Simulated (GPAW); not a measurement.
# Settings that the conductance of a V chain with one S atom in line needs, part 2 of 4

How do the numerical settings move the conductance of a V chain with one S atom in line?

GPAW 26.7.0; GPAW LCAO, PAW setups; Landauer transmission from Green's functions with principal layers (ASE), zero bias.

So far, conductance (G₀): step 2 (base settings) 1.25; step 3 (k-points along the lead 17, n lead 3, period 6.6 Å) 1.28; step 4 (k-points along the lead 13, n lead 4, period 8.8 Å) 1.25.

**5. Periods in a principal layer**

run.py reads:

```python
import json
import numpy as np
from ase import Atoms
from ase.transport.calculators import TransportCalculator
from gpaw import GPAW, FermiDirac
from gpaw.lcao.tools import get_lcao_hamiltonian
from scipy.linalg import eigh

# The junction with lead layers at both ends, along the third cell vector
device = Atoms(
    ['V', 'V', 'V', 'V', 'V', 'V', 'V', 'S', 'V', 'V', 'V', 'V', 'V', 'V', 'V'],
    positions=[
        [4.50000, 4.50000, 1.10000],
        [4.50000, 4.50000, 3.30000],
        [4.50000, 4.50000, 5.50000],
        [4.50000, 4.50000, 7.70000],
        [4.50000, 4.50000, 9.90000],
        [4.50000, 4.50000, 12.10000],
        [4.50000, 4.50000, 14.30000],
        [4.50000, 4.50000, 16.31450],
        [4.50000, 4.50000, 18.32900],
        [4.50000, 4.50000, 20.52900],
        [4.50000, 4.50000, 22.72900],
        [4.50000, 4.50000, 24.92900],
        [4.50000, 4.50000, 27.12900],
        [4.50000, 4.50000, 29.32900],
        [4.50000, 4.50000, 31.52900]],
    cell=[[9.0, 0.0, 0.0], [0.0, 9.0, 0.0], [0.0, 0.0, 32.629]],
    pbc=True,
    magmoms=[2.0, 2.0, 2.0, 2.0, 2.0, 2.0, 2.0, 0.0, 2.0, 2.0, 2.0, 2.0, 2.0, 2.0, 2.0])

# One principal layer of the lead: the first 6 atoms of the device
lead = Atoms(
    ['V', 'V', 'V', 'V', 'V', 'V'],
    positions=[
        [4.50000, 4.50000, 1.10000],
        [4.50000, 4.50000, 3.30000],
        [4.50000, 4.50000, 5.50000],
        [4.50000, 4.50000, 7.70000],
        [4.50000, 4.50000, 9.90000],
        [4.50000, 4.50000, 12.10000]],
    cell=[[9.0, 0.0, 0.0], [0.0, 9.0, 0.0], [0.0, 0.0, 13.2]],
    pbc=True,
    magmoms=[2.0, 2.0, 2.0, 2.0, 2.0, 2.0])

settings = dict(mode='lcao', basis='dzp', xc='LDA', h=0.2,
                occupations=FermiDirac(0.1), maxiter=250,
                mixer=dict(beta=0.05, nmaxold=8, weight=100.0),
                convergence=dict(density=0.0001))
energies = np.arange(-3, 3 + 1e-9, 0.075)
eta = 0.0001
n1, n2 = 1, 1
# k and -k transmit alike, so half of the mesh across the current serves
mesh = [(i, j) for i in range(n1) for j in range(n2) if (i, j) <= (-i % n1, -j % n2)]
weights = np.array([1 if (i, j) == (-i % n1, -j % n2) else 2 for i, j in mesh]) / (n1 * n2)

# [... helper functions left out ...]
fermi_lead = ground_state(lead, (1, 1, 9), 'lead.txt')
fermi_device = ground_state(device, (1, 1, 3), 'device.txt')
# [... loop over the mesh left out, but for ...]
        # Shift the lead onto the potential of the device's first layer
        shift = ((H[:, 0, 0] - H0[:, 0, 0]) / S0[0, 0]).real.mean()
# [...]
kT = 8.617333e-5 * 200
bias = [0.1, 0.2, 0.5, 1.0, 1.5, 2.0]
# [... integrals and printing left out ...]
```

Run with:

```console
OMP_NUM_THREADS=1 OPENBLAS_NUM_THREADS=1 python run.py
```

What it wrote:

```text
basis functions: device 419, principal layer 174
Fermi level: lead -2.6644 eV, device -2.7212 eV; lead shifted by 0.0103 eV
largest coupling past the next layer 5.02e-15 eV, largest misfit of the first layer 0.397 eV
  E-E_F (eV)   T up        T down      channels up  channels down
    -3.000    6.6434e-02  1.3185e-05    1.0000    0.0000
    -2.925    8.0606e-02  1.3486e-05    1.0000    0.0000
    -2.850    9.5637e-02  1.3831e-05    1.0000    0.0000
[...]
2.925    3.8666e-01  4.6703e-01    1.0000    2.0000
     3.000    3.8198e-01  4.3154e-01    1.0000    2.0000
conductance at 200 K: 1.2514 G0 a cell; thermopower 0.3241 uV/K
current from the zero-bias T(E) at 0.1 V: 9.6994 uA
current from the zero-bias T(E) at 0.2 V: 19.415 uA
current from the zero-bias T(E) at 0.5 V: 48.845 uA
current from the zero-bias T(E) at 1.0 V: 101.77 uA
current from the zero-bias T(E) at 1.5 V: 164.89 uA
current from the zero-bias T(E) at 2.0 V: 227.82 uA
```

Run time: 15 min. Hardware: 1 thread of Intel Xeon Platinum 8259CL at 2.50GHz (Skylake/Cascade Lake), shared host; peak memory 1.6 GiB.

Each spin. Table of transmission, zone mean by energy, zero at the Fermi level:

```
energy (eV)  T, spin up  T, spin down
      -3.00      0.0664        1.3e-5
      -2.85      0.0956        1.4e-5
      -2.70       0.128        1.5e-5
      -2.55       0.162        0.0103
      -2.33       0.200        0.0641
      -2.17       0.212        0.0874
      -2.02       0.355         0.106
      -1.88       0.758         0.121
      -1.73        1.22         0.132
      -1.57        1.64         0.139
      -1.35        2.03         0.142
      -1.20        2.43         0.276
      -1.05        2.71         0.405
      -0.90        2.81         0.622
      -0.82        2.83         0.679
      -0.75        2.80         0.750
      -0.60        2.56         0.884
      -0.38        2.01         0.876
      -0.23        1.85         0.768
      -0.07        1.81         0.710
       0.00        1.81         0.696
       0.07        1.79         0.701
       0.23        1.71         0.765
       0.38        1.56         0.961
       0.60        1.38          1.67
       0.75        1.26          2.05
       0.90       0.988          2.10
       1.05       0.525          1.99
       1.20       0.515          1.79
       1.35       0.504          1.81
       1.57       0.488         0.698
       1.73       0.474         0.746
       1.88       0.453         0.890
       2.02       0.414         0.693
       2.17       0.366         0.686
       2.33       0.409         0.677
       2.55       0.411         0.638
       2.70       0.402         0.582
       2.85       0.392         0.506
       3.00       0.382         0.432
```

The conductance equals that of the base run to 0.2 %. Couplings past the next layer reach 5.0e-15 eV, small enough to drop; the matrix elements of the cell's first layer differ from the bulk lead's by up to 0.40 eV. That layer keeps its own values in the calculation, and only beyond it is the lead taken as perfect.

**6. Convergence in the periods in a principal layer**

The runs and the base run on one axis.

This step: convergence of the conductance (GPAW 26.7.0).

The conductance by periods in a principal layer:

| periods in a principal layer | conductance (G₀) |
| --- | --- |
| 3.00 | 1.28 |
| 4.00 | 1.25 |
| 5.00 | 1.25 |
| 6.00 | 1.25 |

**7. Varying the grid spacing**

The real-space grid carries density and potential; a coarse one breaks translation symmetry along the lead and scatters electrons that should pass.

This step: GPAW LCAO, PAW setups; Landauer transmission from Green's functions with principal layers (ASE), zero bias (GPAW 26.7.0).

Changes to run.py since step 5:

```diff
@@ -31,5 +31,5 @@
 
-# One principal layer of the lead: the first 6 atoms of the device
+# One principal layer of the lead: the first 5 atoms of the device
 lead = Atoms(
-    ['V', 'V', 'V', 'V', 'V', 'V'],
+    ['V', 'V', 'V', 'V', 'V'],
     positions=[
@@ -39,9 +39,8 @@
         [4.50000, 4.50000, 7.70000],
-        [4.50000, 4.50000, 9.90000],
-        [4.50000, 4.50000, 12.10000]],
-    cell=[[9.0, 0.0, 0.0], [0.0, 9.0, 0.0], [0.0, 0.0, 13.2]],
+        [4.50000, 4.50000, 9.90000]],
+    cell=[[9.0, 0.0, 0.0], [0.0, 9.0, 0.0], [0.0, 0.0, 11.0]],
     pbc=True,
-    magmoms=[2.0, 2.0, 2.0, 2.0, 2.0, 2.0])
+    magmoms=[2.0, 2.0, 2.0, 2.0, 2.0])
 
-settings = dict(mode='lcao', basis='dzp', xc='LDA', h=0.2,
+settings = dict(mode='lcao', basis='dzp', xc='LDA', h=0.3,
                 occupations=FermiDirac(0.1), maxiter=250,
@@ -57,3 +56,3 @@
 # [... helper functions left out ...]
-fermi_lead = ground_state(lead, (1, 1, 9), 'lead.txt')
+fermi_lead = ground_state(lead, (1, 1, 10), 'lead.txt')
 fermi_device = ground_state(device, (1, 1, 3), 'device.txt')
```

What it wrote:

```text
basis functions: device 419, principal layer 145
Fermi level: lead -2.6629 eV, device -2.7201 eV; lead shifted by 0.0127 eV
largest coupling past the next layer 8.15e-06 eV, largest misfit of the first layer 0.243 eV
  E-E_F (eV)   T up        T down      channels up  channels down
    -3.000    6.8629e-02  2.6572e-05    1.0000    0.0000
    -2.925    8.2829e-02  2.7361e-05    1.0000    0.0000
    -2.850    9.7888e-02  2.8268e-05    1.0000    0.0000
    -2.775    1.1337e-01  2.9404e-05    1.0000    0.0000
    -2.700    1.4727e-01  3.1158e-05    1.0000    0.0000
    -2.625    1.5025e-01  3.6806e-05    1.0000    0.0000
    -2.550    1.6573e-01  1.3559e-02    1.0000    1.0000
    -2.475    1.8002e-01  3.6598e-02    1.0000    1.0000
    -2.400    1.9214e-01  5.3390e-02    1.0000    1.0000
    -2.325    2.0160e-01  6.7170e-02    1.0000    1.0000
    -2.250    2.0819e-01  7.8785e-02    1.0000    1.0000
    -2.175    2.1196e-01  8.8624e-02    1.0000    1.0000
    -2.100    2.1312e-01  9.6354e-02    1.0000    1.0000
    -2.025    3.5390e-01  1.1166e-01    3.0000    1.0000
    -1.950    5.2116e-01  1.1479e-01    3.0000    1.0000
    -1.875    7.4346e-01  1.2076e-01    3.0000    1.0000
[...]
2.475    4.1383e-01  6.4400e-01    2.0000    2.0000
     2.550    4.1130e-01  6.1830e-01    2.0000    2.0000
     2.625    4.0719e-01  5.8614e-01    2.0000    2.0000
     2.700    4.0218e-01  5.4941e-01    2.0000    2.0000
     2.775    3.9675e-01  5.1149e-01    2.0000    2.0000
     2.850    3.9128e-01  4.7636e-01    2.0000    2.0000
     2.925    3.8603e-01  4.4735e-01    2.0000    2.0000
     3.000    3.8115e-01  2.9663e-01    2.0000    2.0000
conductance at 200 K: 1.1533 G0 a cell; thermopower 0.2895 uV/K
current from the zero-bias T(E) at 0.1 V: 9.0725 uA
current from the zero-bias T(E) at 0.2 V: 18.589 uA
current from the zero-bias T(E) at 0.5 V: 47.986 uA
current from the zero-bias T(E) at 1.0 V: 101.05 uA
current from the zero-bias T(E) at 1.5 V: 164.14 uA
current from the zero-bias T(E) at 2.0 V: 226.94 uA
```

It took 5.4 min on 1 thread; peak memory 0.74 GiB.

This step gave:

* conductance: 1.153 G₀
* largest coupling past the next principal layer: 8.15e-6 eV
* largest misfit of the first principal layer: 0.2429 eV
* shift that aligns the lead: 0.01268 eV
* basis functions of a principal layer: 145
* transmission at the Fermi level, spin up: 1.525
* transmission at the Fermi level, spin down: 0.6956

Each spin. Transmission, zone mean against energy, zero at the Fermi level:

| energy (eV) | T, spin up | T, spin down |
| --- | --- | --- |
| -3.0000 | 0.0686 | 2.7e-5 |
| -2.7750 | 0.113 | 2.9e-5 |
| -2.4750 | 0.180 | 0.0366 |
| -2.2500 | 0.208 | 0.0788 |
| -2.0250 | 0.354 | 0.112 |
| -1.7250 | 1.20 | 0.131 |
| -1.5000 | 1.85 | 0.141 |
| -1.2750 | 2.28 | 0.141 |
| -0.9750 | 2.78 | 0.602 |
| -0.8250 | 2.83 | 0.671 |
| -0.7500 | 2.80 | 0.743 |
| -0.5250 | 2.36 | 0.917 |
| -0.2250 | 1.86 | 0.761 |
| 0.0000 | 1.53 | 0.696 |
| 0.0750 | 1.79 | 0.701 |
| 0.2250 | 1.71 | 0.767 |
| 0.5250 | 1.43 | 1.40 |
| 0.7500 | 1.26 | 2.05 |
| 0.8250 | 1.17 | 2.11 |
| 0.9750 | 0.530 | 2.06 |
| 1.2750 | 0.509 | 1.64 |
| 1.5000 | 0.493 | 0.682 |
| 1.7250 | 0.474 | 0.749 |
| 2.0250 | 0.413 | 0.695 |
| 2.2500 | 0.398 | 0.683 |
| 2.4750 | 0.414 | 0.644 |
| 2.7750 | 0.397 | 0.511 |
| 3.0000 | 0.381 | 0.297 |

Crossings of the lead's bands, unfolded to its shortest repeat. The open channels, zone mean by energy, zero at the Fermi level:

| energy (eV) | channels, spin up | channels, spin down |
| --- | --- | --- |
| -3.00 | 1 | 0 |
| -2.77 | 1 | 0 |
| -2.55 | 1 | 1 |
| -2.40 | 1 | 1 |
| -2.17 | 1 | 1 |
| -1.95 | 3 | 1 |
| -1.73 | 4 | 1 |
| -1.57 | 4 | 1 |
| -1.35 | 4 | 1 |
| -1.12 | 4 | 3 |
| -0.90 | 4 | 4 |
| -0.75 | 4 | 4 |
| -0.53 | 6 | 4 |
| -0.30 | 6 | 4 |
| -0.07 | 6 | 4 |
| 0.00 | 6 | 4 |
| 0.07 | 6 | 4 |
| 0.30 | 6 | 4 |
| 0.53 | 6 | 4 |
| 0.75 | 4 | 6 |
| 0.90 | 4 | 6 |
| 1.12 | 2 | 6 |
| 1.35 | 2 | 6 |
| 1.57 | 2 | 4 |
| 1.73 | 2 | 4 |
| 1.95 | 2 | 4 |
| 2.17 | 3 | 2 |
| 2.40 | 2 | 2 |
| 2.55 | 2 | 2 |
| 2.77 | 2 | 2 |
| 3.00 | 2 | 2 |

Not self-consistent under bias; the bias window is split evenly. The current through one cell, from the zero-bias transmission by bias:

```csv
bias (V),"current through one cell, from the zero-bias transmission (μA)"
0.100,9.07
0.200,18.6
0.500,48.0
1.000,101
1.500,164
2.000,227
```

The conductance, 1.15 G₀, lies 8.0 % below that of the base run.

**8. Grid spacing: h = 0.26**

Changes to run.py since step 7:

```diff
@@ -44,3 +44,3 @@
 
-settings = dict(mode='lcao', basis='dzp', xc='LDA', h=0.3,
+settings = dict(mode='lcao', basis='dzp', xc='LDA', h=0.26,
                 occupations=FermiDirac(0.1), maxiter=250,
```

What it wrote:

```text
basis functions: device 419, principal layer 145
Fermi level: lead -2.6640 eV, device -2.7207 eV; lead shifted by 0.0111 eV
largest coupling past the next layer 8.15e-06 eV, largest misfit of the first layer 0.244 eV
  E-E_F (eV)   T up        T down      channels up  channels down
    -3.000    6.7193e-02  1.5807e-05    1.0000    0.0000
    -2.925    8.1173e-02  1.6193e-05    1.0000    0.0000
    -2.850    9.6099e-02  1.6637e-05    1.0000    0.0000
    -2.775    1.1214e-01  1.7190e-05    1.0000    0.0000
    -2.700    1.1495e-01  1.8035e-05    1.0000    0.0000
    -2.625    1.4527e-01  2.0469e-05    1.0000    0.0000
    -2.550    1.6169e-01  1.1312e-02    1.0000    1.0000
    -2.475    1.7670e-01  3.4524e-02    1.0000    1.0000
    -2.400    1.8964e-01  5.1258e-02    1.0000    1.0000
    -2.325    2.0000e-01  6.5113e-02    1.0000    1.0000
    -2.250    2.0747e-01  7.7099e-02    1.0000    1.0000
    -2.175    2.1202e-01  8.7753e-02    1.0000    1.0000
    -2.100    2.1379e-01  9.7538e-02    1.0000    1.0000
    -2.025    3.5755e-01  1.0409e-01    3.0000    1.0000
    -1.950    5.3570e-01  1.1334e-01    3.0000    1.0000
    -1.875    7.5325e-01  1.2048e-01    3.0000    1.0000
[...]
2.475    4.1340e-01  6.5543e-01    1.0000    2.0000
     2.550    4.1103e-01  6.3575e-01    1.0000    2.0000
     2.625    4.0709e-01  6.0980e-01    1.0000    2.0000
     2.700    4.0225e-01  5.7793e-01    1.0000    2.0000
     2.775    3.9699e-01  5.4169e-01    1.0000    2.0000
     2.850    3.9170e-01  5.0372e-01    1.0000    2.0000
     2.925    3.8663e-01  4.6729e-01    1.0000    2.0000
     3.000    3.8195e-01  4.7931e-01    1.0000    2.0000
conductance at 200 K: 1.251 G0 a cell; thermopower 0.2636 uV/K
current from the zero-bias T(E) at 0.1 V: 9.6932 uA
current from the zero-bias T(E) at 0.2 V: 19.396 uA
current from the zero-bias T(E) at 0.5 V: 48.801 uA
current from the zero-bias T(E) at 1.0 V: 101.72 uA
current from the zero-bias T(E) at 1.5 V: 164.78 uA
current from the zero-bias T(E) at 2.0 V: 227.65 uA
```

Elapsed: 9.6 min, on 1 thread; peak memory 1 GiB.

Numbers from this step:

```
conductance                                 : 1.251 G₀
largest misfit of the first principal layer : 0.2439 eV
shift that aligns the lead                  : 0.01110 eV
transmission at the Fermi level, spin up    : 1.808
transmission at the Fermi level, spin down  : 0.6936
```

Each spin. Table of transmission, zone mean by energy, zero at the Fermi level:

```csv
energy (eV),"T, spin up","T, spin down"
-3.0000,0.0672,1.6e-5
-2.7750,0.112,1.7e-5
-2.4750,0.177,0.0345
-2.2500,0.207,0.0771
-2.0250,0.358,0.104
-1.7250,1.21,0.132
-1.5000,1.85,0.141
-1.2750,2.27,0.141
-0.9750,2.78,0.602
-0.8250,2.83,0.676
-0.7500,2.81,0.745
-0.5250,2.35,0.913
-0.2250,1.86,0.763
0.0000,1.81,0.694
0.2250,1.71,0.764
0.5250,1.43,1.39
0.7500,1.26,2.05
0.8250,1.17,2.11
0.9750,0.532,2.06
1.2750,0.511,1.65
1.5000,0.494,0.681
1.7250,0.474,0.746
2.0250,0.413,0.695
2.2500,0.397,0.685
2.4750,0.413,0.655
2.7750,0.397,0.542
3.0000,0.382,0.479
```

Crossings of the lead's bands, unfolded to its shortest repeat. The open channels, zone mean by energy, zero at the Fermi level:

```csv
energy (eV),"channels, spin up","channels, spin down"
-3.00,1,0
-2.77,1,0
-2.55,1,1
-2.40,1,1
-2.17,1,1
-1.95,3,1
-1.73,4,1
-1.57,4,1
-1.35,4,1
-1.12,4,3
-0.90,4,4
-0.75,4,4
-0.53,6,4
-0.30,6,4
-0.07,6,4
0.00,6,4
0.07,6,4
0.30,6,4
0.53,6,4
0.75,4,6
0.90,4,6
1.12,2,6
1.35,2,6
1.57,2,4
1.73,2,4
1.95,2,4
2.17,2,2
2.40,1,2
2.55,1,2
2.77,1,2
3.00,1,2
```

Not self-consistent under bias; the bias window is split evenly. Table of current through one cell, from the zero-bias transmission by bias:

```
bias (V)  current through one cell, from the zero-bias transmission (μA)
   0.100                                                            9.69
   0.200                                                            19.4
   0.500                                                            48.8
   1.000                                                             102
   1.500                                                             165
   2.000                                                             228
```

The conductance, 1.25 G₀, lies 0.2 % below that of the base run.

**9. Grid spacing: h = 0.22**

Changes to run.py since step 8:

```diff
@@ -44,3 +44,3 @@
 
-settings = dict(mode='lcao', basis='dzp', xc='LDA', h=0.26,
+settings = dict(mode='lcao', basis='dzp', xc='LDA', h=0.22,
                 occupations=FermiDirac(0.1), maxiter=250,
```

What it wrote:

```text
basis functions: device 419, principal layer 145
Fermi level: lead -2.6642 eV, device -2.7210 eV; lead shifted by 0.0121 eV
largest coupling past the next layer 8.15e-06 eV, largest misfit of the first layer 0.243 eV
  E-E_F (eV)   T up        T down      [channel counts left out]
    -3.000    6.7085e-02  1.7651e-05
    -2.925    8.1077e-02  1.8100e-05
    -2.850    9.5975e-02  1.8613e-05
[...]
2.925    3.8640e-01  4.5967e-01
     3.000    3.8176e-01  4.2562e-01
conductance at 200 K: 1.2345 G0 a cell; thermopower 0.2846 uV/K
current from the zero-bias T(E) at 0.1 V: 9.5898 uA
current from the zero-bias T(E) at 0.2 V: 19.266 uA
current from the zero-bias T(E) at 0.5 V: 48.701 uA
current from the zero-bias T(E) at 1.0 V: 101.66 uA
current from the zero-bias T(E) at 1.5 V: 164.78 uA
current from the zero-bias T(E) at 2.0 V: 227.72 uA
```

Elapsed: 13 min, on 1 thread; peak memory 1.2 GiB.

The conductance, 1.23 G₀, lies 1.5 % below that of the base run.

**10. Grid spacing: h = 0.16**

Changes to run.py since step 9:

```diff
@@ -44,3 +44,3 @@
 
-settings = dict(mode='lcao', basis='dzp', xc='LDA', h=0.22,
+settings = dict(mode='lcao', basis='dzp', xc='LDA', h=0.16,
                 occupations=FermiDirac(0.1), maxiter=250,
```

What it wrote:

```text
basis functions: device 419, principal layer 145
Fermi level: lead -2.6646 eV, device -2.7211 eV; lead shifted by 0.0126 eV
largest coupling past the next layer 8.16e-06 eV, largest misfit of the first layer 0.244 eV
  E-E_F (eV)   T up        T down      [channel counts left out]
    -3.000    6.6725e-02  1.6746e-05
    -2.925    8.0826e-02  1.7165e-05
    -2.850    9.5902e-02  1.7645e-05
[...]
2.925    3.8678e-01  4.6092e-01
     3.000    3.8207e-01  4.3432e-01
conductance at 200 K: 1.2426 G0 a cell; thermopower 0.2581 uV/K
current from the zero-bias T(E) at 0.1 V: 9.6375 uA
current from the zero-bias T(E) at 0.2 V: 19.314 uA
current from the zero-bias T(E) at 0.5 V: 48.692 uA
current from the zero-bias T(E) at 1.0 V: 101.56 uA
current from the zero-bias T(E) at 1.5 V: 164.69 uA
current from the zero-bias T(E) at 2.0 V: 227.64 uA
```

Run time: 37 min. Hardware: 1 thread; peak memory 2.9 GiB.

The conductance, 1.24 G₀, lies 0.9 % below that of the base run.

**11. Varying the grid spacing**

Changes to run.py since step 10:

```diff
@@ -44,3 +44,3 @@
 
-settings = dict(mode='lcao', basis='dzp', xc='LDA', h=0.16,
+settings = dict(mode='lcao', basis='dzp', xc='LDA', h=0.14,
                 occupations=FermiDirac(0.1), maxiter=250,
```

What it wrote:

```text
basis functions: device 419, principal layer 145
Fermi level: lead -2.6645 eV, device -2.7211 eV; lead shifted by 0.0119 eV
largest coupling past the next layer 8.16e-06 eV, largest misfit of the first layer 0.243 eV
  E-E_F (eV)   T up        T down      [channel counts left out]
    -3.000    6.6860e-02  1.9761e-05
    -2.925    8.0911e-02  2.0283e-05
    -2.850    9.5854e-02  2.0879e-05
[...]
2.925    3.8639e-01  4.5837e-01
     3.000    3.8169e-01  4.2660e-01
conductance at 200 K: 1.2485 G0 a cell; thermopower 0.2615 uV/K
current from the zero-bias T(E) at 0.1 V: 9.6763 uA
current from the zero-bias T(E) at 0.2 V: 19.368 uA
current from the zero-bias T(E) at 0.5 V: 48.746 uA
current from the zero-bias T(E) at 1.0 V: 101.61 uA
current from the zero-bias T(E) at 1.5 V: 164.65 uA
current from the zero-bias T(E) at 2.0 V: 227.58 uA
```

Wall time 53 min (1 thread); peak memory 4.3 GiB.

Each spin. Table of transmission, zone mean by energy, zero at the Fermi level:

| energy (eV) | T, spin up | T, spin down |
| --- | --- | --- |
| -3.0000 | 0.0669 | 2.0e-5 |
| -2.7750 | 0.112 | 2.2e-5 |
| -2.4750 | 0.177 | 0.0338 |
| -2.2500 | 0.208 | 0.0768 |
| -2.0250 | 0.363 | 0.105 |
| -1.7250 | 1.21 | 0.131 |
| -1.5000 | 1.85 | 0.140 |
| -1.2750 | 2.28 | 0.141 |
| -0.9750 | 2.78 | 0.617 |
| -0.8250 | 2.83 | 0.674 |
| -0.7500 | 2.80 | 0.745 |
| -0.5250 | 2.35 | 0.914 |
| -0.2250 | 1.85 | 0.765 |
| 0.0000 | 1.80 | 0.692 |
| 0.2250 | 1.71 | 0.762 |
| 0.5250 | 1.43 | 1.39 |
| 0.7500 | 1.26 | 2.05 |
| 0.8250 | 1.17 | 2.11 |
| 0.9750 | 0.532 | 2.06 |
| 1.2750 | 0.509 | 1.64 |
| 1.5000 | 0.493 | 0.686 |
| 1.7250 | 0.474 | 0.744 |
| 2.0250 | 0.413 | 0.693 |
| 2.2500 | 0.397 | 0.684 |
| 2.4750 | 0.414 | 0.654 |
| 2.7750 | 0.397 | 0.533 |
| 3.0000 | 0.382 | 0.427 |

The conductance, 1.25 G₀, lies 0.4 % below that of the base run.

(Part 2 of 4 ends here.)

[Logs are printed without paths, hosts, clocks, repeated set-up lines and the standing remarks that a program may print on its own settings, such as how far it seeks lower states.]

[Hosts, paths, dates, database ids (printed as entryN), source tags and the programs' standing remarks are cut or masked in the printed files.]
